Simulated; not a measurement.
# Ge5H2 (hydrogen-terminated (110) film, 5 layers): band edges against the vacuum level, part 2 of 2

Wanted: ionisation potential and electron affinity of Ge5H2 (hydrogen-terminated (110) film, 5 layers) from density functionals and G0W0.

Density functionals and G0W0, plane waves, PAW, Coulomb interaction cut off across the vacuum. Known limits of the many-body steps: not at the basis limit; coarse mesh for a sheet; no spin-orbit coupling.

So far. Step 2 (PBEsol, 6×4×1 mesh): The gap is indirect, with the least direct gap 0.34 eV higher. Step 3 (HSE06, 6×4×1 mesh): The gap stands +0.72 eV against PBEsol.

## (4) G0W0@PBEsol, 668 bands, 4×4×1 mesh

G0W0 replaces the xc potential by the self-energy, built once from these orbitals. Only a window of levels is corrected, while the sums run over the empty bands that the input names. This step takes PAW set soft_1 files.

This step: G0W0 on PBEsol, plane waves, PAW; PAW set soft_1.

File input.yaml:

```yaml
crystal:
  lattice:
    - [4.000810168, 0.0, 0.0]
    - [0.0, 5.658, 0.0]
    - [0.0, 0.0, 44.2]
  atoms:
    - { symbol: Ge, position: [0.0, 0.0029421802, 0.4100844888] }
    - { symbol: Ge, position: [0.0, 0.7500327669, 0.4547781632] }
    - { symbol: Ge, position: [0.5, 0.4999672331, 0.4547781632] }
    - { symbol: Ge, position: [0.5, 0.2470578198, 0.4100844888] }
    - { symbol: Ge, position: [0.0, -0.0002244837, 0.5] }
    - { symbol: Ge, position: [0.0, 0.7500327669, 0.5452218368] }
    - { symbol: Ge, position: [0.5, 0.4999672331, 0.5452218368] }
    - { symbol: Ge, position: [0.5, 0.2502244837, 0.5] }
    - { symbol: Ge, position: [0.0, 0.0029421802, 0.5899155112] }
    - { symbol: Ge, position: [0.5, 0.2470578198, 0.5899155112] }
    - { symbol: H, position: [0.0, 0.8436833107, 0.381492143] }
    - { symbol: H, position: [0.5, 0.4063166893, 0.381492143] }
    - { symbol: H, position: [0.0, 0.8436833107, 0.618507857] }
    - { symbol: H, position: [0.5, 0.4063166893, 0.618507857] }
  periodic: [true, true, false]
kpoints:
  mp_grid: { grid: [4, 4, 1] }
hamiltonian:
  xc: pbesol
  pseudopotentials: { kind: paw, paw: { folder: soft_1 }, xc_functional: pbe }
scf:
  occupations: { method: fixed }
gw:
  n_empty_bands: 596
  ecut_chi: 41
  qp_bands: [v4, c4]
  qp_kpoints: band_edges
  screening: { model: contour_deformation }
```

On the command line:

```console
$ dft run input.yaml --threads 3 --pin off --max-ram 92160MiB --backend cuda --events-out ev --progress --plain --runs-dir out --devices 1 --max-vram 13GiB
```

Numbers of over 12 decimals in the logs are rounded to 6 here.

The log of the run:

```text
GPUs: using 1 of 1 available (devices: 1).
[...]
GPU FFT provider: cuFFT
GPU libraries: cuBLAS 13.8.2, cuFFT 12.4.0, cuSOLVER 12.3.4
Crystal: 14 atoms, lattice volume = 1000.537 Å³
Basis set: ecut = 420 eV, 19689 PW (Γ)
Bands: 87, of which v1, the nominal top of the filled ones, is band 72 counted from 1 (71 counted from 0)
Symmetry: 8 space group operations
[...]
k-points: 9 of 16
[...]
8    72     -5.9303   -14.8913     1.5402   -13.2699  0.7332    -6.0117    -6.0116  root
     8    73     -2.9665    -9.6599    -3.1932   -13.5332  0.7470    -2.2641    -2.2864  root ?
     8    74     -2.9665    -9.6599    -3.1932   -13.5332  0.7470    -2.2641    -2.2864  root ?
     8    75     -1.2791    -8.6362    -3.8579   -13.2222  0.7325    -0.5216    -0.5509  root
     8    76     -1.2791    -8.6362    -3.8579   -13.2222  0.7325    -0.5216    -0.5509  root
[key lines of the parts left out:]
SCF converged after 9 iterations
Free energy (F): -42596.278973 eV
Fermi energy:    -4.257452 eV
```

Elapsed: 80 s, on 1 × NVIDIA H100 80GB HBM3 (shared by 6 runs) with 3 threads of AMD EPYC 7R13 (Zen 3), shared host; peak memory 3.9 GiB.

Numbers from this step:

- bands summed: 668
- plane waves in the screening matrix: 555
- G0W0 gap on the mesh: 1.357 eV
- k of the valence top: 0, 0, 0
- k of the conduction bottom: 0, -0.5, 0
- starting gap on the mesh: 0.6707 eV
- least direct G0W0 gap on the computed points: 1.413 eV

The gap on the mesh goes from 0.67 eV to 1.36 eV, a correction of +0.69 eV. Between the two edge states, bare exchange in place of the xc potential would open the gap by 4.99 eV, and correlation takes back 4.30 eV.

## (5) G0W0@PBEsol, 1547 bands, 4×4×1 mesh

Another rung: the empty bands reach about as high as the screening cutoff, so the two stay in balance.

Edit input.yaml of step 4 so:

```diff
@@ -28,5 +28,6 @@
   occupations: { method: fixed }
+  convergence: { dr2_threshold: 1.0e-10 }
 gw:
-  n_empty_bands: 596
-  ecut_chi: 41
+  n_empty_bands: 1475
+  ecut_chi: 75.0
   qp_bands: [v4, c4]
```

The log of the run:

```text
GPUs: using 1 of 1 available (devices: 1).
[...]
GPU FFT provider: cuFFT
GPU libraries: cuBLAS 13.8.2, cuFFT 12.4.0, cuSOLVER 12.3.4
Crystal: 14 atoms, lattice volume = 1000.537 Å³
Basis set: ecut = 420 eV, 19689 PW (Γ)
Bands: 87, of which v1, the nominal top of the filled ones, is band 72 counted from 1 (71 counted from 0)
Symmetry: 8 space group operations
[...]
k-points: 9 of 16
[...]
0    76     -2.4913    -6.4132    -3.5410   -10.1782  0.7530    -2.2655    -2.2674  root
[...]
8    73     -2.9665    -9.6599    -3.4444   -13.5332  0.7444    -2.5307    -2.5377  root
     8    74     -2.9665    -9.6599    -3.4444   -13.5332  0.7444    -2.5307    -2.5377  root
     8    75     -1.2790    -8.6362    -4.1004   -13.2222  0.7305    -0.7827    -0.7934  root
     8    76     -1.2790    -8.6362    -4.1004   -13.2222  0.7305    -0.7827    -0.7934  root
[key lines of the parts left out:]
SCF converged after 12 iterations
Free energy (F): -42596.278973 eV
Fermi energy:    -4.257446 eV
```

Wall time 1.9 min (1 × NVIDIA H100 80GB HBM3 (shared by 6 runs) with 3 threads); peak memory 9.3 GiB.

Numbers from this step:

```yaml
bands_summed: 1547
plane_waves_in_the_screening_matrix: 1437
g0w0_gap_on_the_mesh: 1.462 eV
k_of_the_valence_top: 0, 0, 0
k_of_the_conduction_bottom: 0, -0.5, 0
starting_gap_on_the_mesh: 0.6707 eV
least_direct_g0w0_gap_on_the_computed_points: 1.605 eV
```

Against the run with 4×4×1 mesh, 596 empty bands, screening to 41 eV, PAW set soft_1 files, the gap moves by +0.11 eV.

## (6) Edges on one scale

Energies in eV below the vacuum level of the top face. Times are wall times on 1 × NVIDIA H100 80GB HBM3 (shared by 6 runs) with 3 threads of AMD EPYC 7R13 (Zen 3), shared host, good to a factor of about two.

```
                  level   mesh  ionisation potential  electron affinity  difference     time
                 PBEsol  6×4×1                  4.28               3.60        0.68     14 s
                  HSE06  6×4×1                  4.62               3.22        1.40    2 min
 G0W0@PBEsol, 668 bands  4×4×1                  4.24               2.88        1.36     80 s
G0W0@PBEsol, 1547 bands  4×4×1                  4.59               3.13        1.46  1.9 min
```

## (7) Summary of results

* PBEsol: IP 4.28 eV, EA 3.60 eV
* HSE06: IP 4.62 eV, EA 3.22 eV
* G0W0@PBEsol, 1547 bands (short of the band limit): IP 4.59 eV, EA 3.13 eV
* estimated G0W0 limit: IP 4.86 eV, EA 3.32 eV
* known limits: not at the basis limit; coarse mesh for a sheet; no spin-orbit coupling

**Reading.** From 668 to 1547 bands the ionisation potential grows by +0.35 eV while the gap changes by +0.11 eV. A line in one over the bands estimates limits of 4.86 eV and 3.32 eV. Against PBEsol, G0W0 at that limit moves the valence edge by −0.58 eV and the conduction edge by +0.28 eV. Absolute G0W0 levels, the valence edge above all, usually converge more slowly with bands than the gap, and all values hold for this one mesh. In a film the band edges may be surface states, so its gap need not approach the bulk's. At these cutoffs the gaps of films stand short of the band limit, often by tenths of an eV, while the trend with thickness is less touched. The mesh in the plane is coarse for a sheet; gap and any exciton binding can still move on denser ones. The many-body steps are scalar-relativistic: spin-orbit coupling is not in them.

[Paths, hosts, dates, memory and timing lines, banners, echoed tables and standing remarks are left out of the program output.]

[Logs are printed without paths, hosts, clocks, repeated set-up lines and the standing remarks that a program may print on its own settings, such as how far it seeks lower states.]

[Runs of the session that timed out or met a known fault of the program may be left out.]

[Cells called generated may have been cut or substituted from an entry of the Crystallography Open Database or the Materials Project.]

[Hosts, paths, dates, database ids (printed as entryN), source tags and the programs' standing remarks are cut or masked in the printed files.]
